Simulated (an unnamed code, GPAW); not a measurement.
# Geometry or basis: what sets the conductance of butane-1,4-diamine between two Ag chains, part 3 of 3

How well does butane-1,4-diamine between two Ag chains conduct once its atoms have relaxed, and how much do cheaper levels lose?

GPAW 26.7.0 and the unnamed code; unnamed-code plane waves; relaxation of the junction with the lead ends held; PAW set soft_1 (the session's first sound run).

So far, transmission at the Fermi level (one spin): step 3 (plane waves, PBE) 0.00119; step 5 (single-zeta polarised basis, PBE, GPAW) 0.00147; step 6 (minimal basis, PBE, GPAW) 0.00107; step 7 (revPBE in the dzp basis: xc = "revPBE") 0.00139; step 8 (without the relaxation: geometry = "as built", PBE, GPAW) 0.00399.

## 10. The levels side by side (continued)

Table of transmission, zone mean, sum over the listed spins by energy, zero at the Fermi level:

```csv
energy (eV),pw-pbe,dzp,szp,sz,dzp-revPBE,asbuilt
-2.000,4.4e-6,4.9e-5,5.7e-5,0.00202,1.6e-5,8.2e-4
-1.800,2.8e-8,9.3e-7,1.8e-6,2.0e-5,1.1e-7,2.4e-5
-1.600,0,1.8e-13,1.5e-8,1.1e-6,2.3e-13,3.2e-14
-1.400,0,1.0e-12,3.8e-13,5.2e-15,1.4e-12,2.5e-14
-1.200,0,2.2e-11,7.4e-13,3.0e-13,1.2e-11,6.8e-13
-1.000,6.6e-4,5.5e-4,3.6e-4,2.7e-4,5.7e-4,0.00455
-0.800,9.2e-4,8.9e-4,6.5e-4,4.8e-4,8.6e-4,0.00486
-0.600,0.00103,0.00101,8.3e-4,6.1e-4,9.7e-4,0.00444
-0.400,0.00110,0.00118,0.00105,7.7e-4,0.00112,0.00426
-0.200,0.00121,0.00139,0.00132,9.6e-4,0.00132,0.00438
0.000,0.00119,0.00146,0.00147,0.00107,0.00139,0.00399
0.200,0.00107,0.00140,0.00148,0.00110,0.00134,0.00320
0.400,9.9e-4,0.00141,0.00157,0.00119,0.00137,0.00262
0.600,9.7e-4,0.00165,0.00192,0.00148,0.00162,0.00242
0.800,8.7e-4,0.00226,0.00278,0.00218,0.00226,0.00253
1.000,2.9e-4,0.00354,0.00458,0.00365,0.00361,0.00289
1.200,0.00257,0.00598,0.00814,0.00668,0.00626,0.00351
1.400,0.249,0.0103,0.0148,0.0127,0.0111,0.00446
1.525,0.998,0.0144,0.0215,0.0190,0.0158,0.00523
1.600,0.922,0.0173,0.0268,0.0243,0.0191,0.00568
1.800,0.925,0.0258,0.0464,0.0467,0.0283,0.00461
2.000,0.992,0.0300,0.0701,0.0882,0.0297,0.00402
```

## 11. A varied run

One more run, with changed settings.

This step: GPAW LCAO, PAW setups; Landauer transmission from Green's functions with principal layers (ASE), zero bias (GPAW 26.7.0).

Contents of run.py:

```python
import json
import numpy as np
from ase import Atoms
from ase.transport.calculators import TransportCalculator
from gpaw import GPAW, FermiDirac
from gpaw.lcao.tools import get_lcao_hamiltonian
from scipy.linalg import eigh

# The junction with lead layers at both ends, along the third cell vector
device = Atoms(
    ['Ag', 'Ag', 'Ag', 'Ag', 'Ag', 'Ag', 'Ag', 'N', 'H', 'H', 'H', 'H', 'C', 'C', 'H', 'H', 'H', 'H', 'C', 'C', 'H', 'H', 'H', 'H', 'N', 'Ag', 'Ag', 'Ag', 'Ag', 'Ag', 'Ag', 'Ag'],
    positions=[
        [4.63741, 4.50000, 1.33000],
        [4.63741, 4.50000, 3.99000],
        [4.63741, 4.50000, 6.65000],
        [4.63741, 4.50000, 9.31000],
        [4.63741, 4.50000, 11.97000],
        [5.78503, 4.57371, 14.43149],
        [4.94561, 4.53768, 16.90800],
        [4.05727, 4.51043, 19.11105],
        [3.42969, 5.31854, 19.12560],
        [3.45335, 3.68437, 19.11637],
        [5.56676, 5.40519, 20.24665],
        [5.58859, 3.64394, 20.23905],
        [4.92280, 4.51613, 20.31064],
        [4.17548, 4.50113, 21.65197],
        [3.50443, 5.37545, 21.70024],
        [3.52599, 3.61019, 21.69256],
        [5.78246, 3.63311, 22.82150],
        [5.76045, 5.39835, 22.82950],
        [5.11113, 4.50727, 22.86993],
        [4.36353, 4.49178, 24.21102],
        [3.71989, 3.60241, 24.27466],
        [3.69734, 5.36378, 24.28247],
        [5.85727, 3.69020, 25.39574],
        [5.83198, 5.32413, 25.40595],
        [5.22885, 4.49754, 25.41082],
        [4.33641, 4.46791, 27.61166],
        [3.49386, 4.43013, 30.08674],
        [4.63741, 4.50000, 32.54975],
        [4.63741, 4.50000, 35.20975],
        [4.63741, 4.50000, 37.86975],
        [4.63741, 4.50000, 40.52975],
        [4.63741, 4.50000, 43.18975]],
    cell=[[9.27482, 0.0, 0.0], [0.0, 9.0, 0.0], [0.0, 0.0, 44.51975]],
    pbc=True)

# One principal layer of the lead: the first 4 atoms of the device
lead = Atoms(
    ['Ag', 'Ag', 'Ag', 'Ag'],
    positions=[
        [4.63741, 4.50000, 1.33000],
        [4.63741, 4.50000, 3.99000],
        [4.63741, 4.50000, 6.65000],
        [4.63741, 4.50000, 9.31000]],
    cell=[[9.27482, 0.0, 0.0], [0.0, 9.0, 0.0], [0.0, 0.0, 10.64]],
    pbc=True)

settings = dict(mode='lcao', basis='dzp', xc='PBE', h=0.18,
                occupations=FermiDirac(0.1), maxiter=60,
                mixer=dict(beta=0.1, nmaxold=8, weight=100.0),
                convergence=dict(density=0.0001))
energies = np.arange(-2, 2 + 1e-9, 0.025)
eta = 0.2
n1, n2 = 1, 1
# k and -k transmit alike, so half of the mesh across the current serves
mesh = [(i, j) for i in range(n1) for j in range(n2) if (i, j) <= (-i % n1, -j % n2)]
weights = np.array([1 if (i, j) == (-i % n1, -j % n2) else 2 for i, j in mesh]) / (n1 * n2)

# [... helper functions left out ...]
fermi_lead = ground_state(lead, (1, 1, 11), 'lead.txt')
fermi_device = ground_state(device, (1, 1, 2), 'device.txt')
# [... loop over the mesh left out, but for ...]
        # Shift the lead onto the potential of the device's first layer
        shift = ((H[:, 0, 0] - H0[:, 0, 0]) / S0[0, 0]).real.mean()
# [...]
kT = 8.617333e-5 * 300
bias = [0.1, 0.2, 0.5, 1.0, 1.5, 2.0]
# [... integrals and printing left out ...]
```

Run with:

```console
OMP_NUM_THREADS=1 OPENBLAS_NUM_THREADS=1 python run.py
```

The run finished. A setting was moved off its sound value on purpose, so it serves as a test and not as the result.

The fault put into the input: a broadening of tenths of an eV (eta = 0.2).

The two runs compared:

| quantity | this run | sound run | difference |
| --- | --- | --- | --- |
| conductance (G₀) | 4.813e-5 | 0.0014549 | -0.00141 |
| transmission at the Fermi level (one spin) | 4.792e-5 | 0.0014583 | -0.00141 |

One result that differs is the transmission at the Fermi level (one spin), 4.8e-5 against 0.00146.

## 12. Outcome

| Quantity | Value |
| --- | --- |
| conductance | 0.00145 G₀ |
| transmission at the Fermi level, mean of the spins | 0.00146 |
| thermopower | about 0 (under 1.5 μV/K) |

In the dzp basis the junction conducts 0.00145 G₀ at 300 K, with T = 0.00146 a spin at the Fermi level; the szp basis reaches that conductance within 10 %. Relaxation moved atoms by up to 1.2 Å and took the conductance from 0.00398 to 0.00145 G₀, as a ratio a larger change than the step from dzp to the minimal basis. Plane waves (PBE) give T = 0.00119 there. The junction is in the tunnelling regime at the Fermi level. Measured against the first run (pw-pbe), the nearest curve is that of sz (r.m.s. 0.34) and the farthest that of asbuilt (0.35). The leads kept an estimated spacing and the cell its length, so the junction may be under some tension or compression. Semilocal functionals put molecular levels too near the Fermi level, so such conductances usually come out too high, and chain electrodes have a sharper density of states than real ones. An evenly spaced straight chain is an idealisation: free chains tend to dimerise, zigzag or, where a band edge lies near the Fermi level, turn magnetic. The currents use the zero-bias T(E) throughout, which holds only while the bias is small against the distance to the nearest feature.

[Logs are printed without paths, hosts, clocks, repeated set-up lines and the standing remarks that a program may print on its own settings, such as how far it seeks lower states.]

[Hosts, paths, dates, database ids (printed as entryN), source tags and the programs' standing remarks are cut or masked in the printed files.]
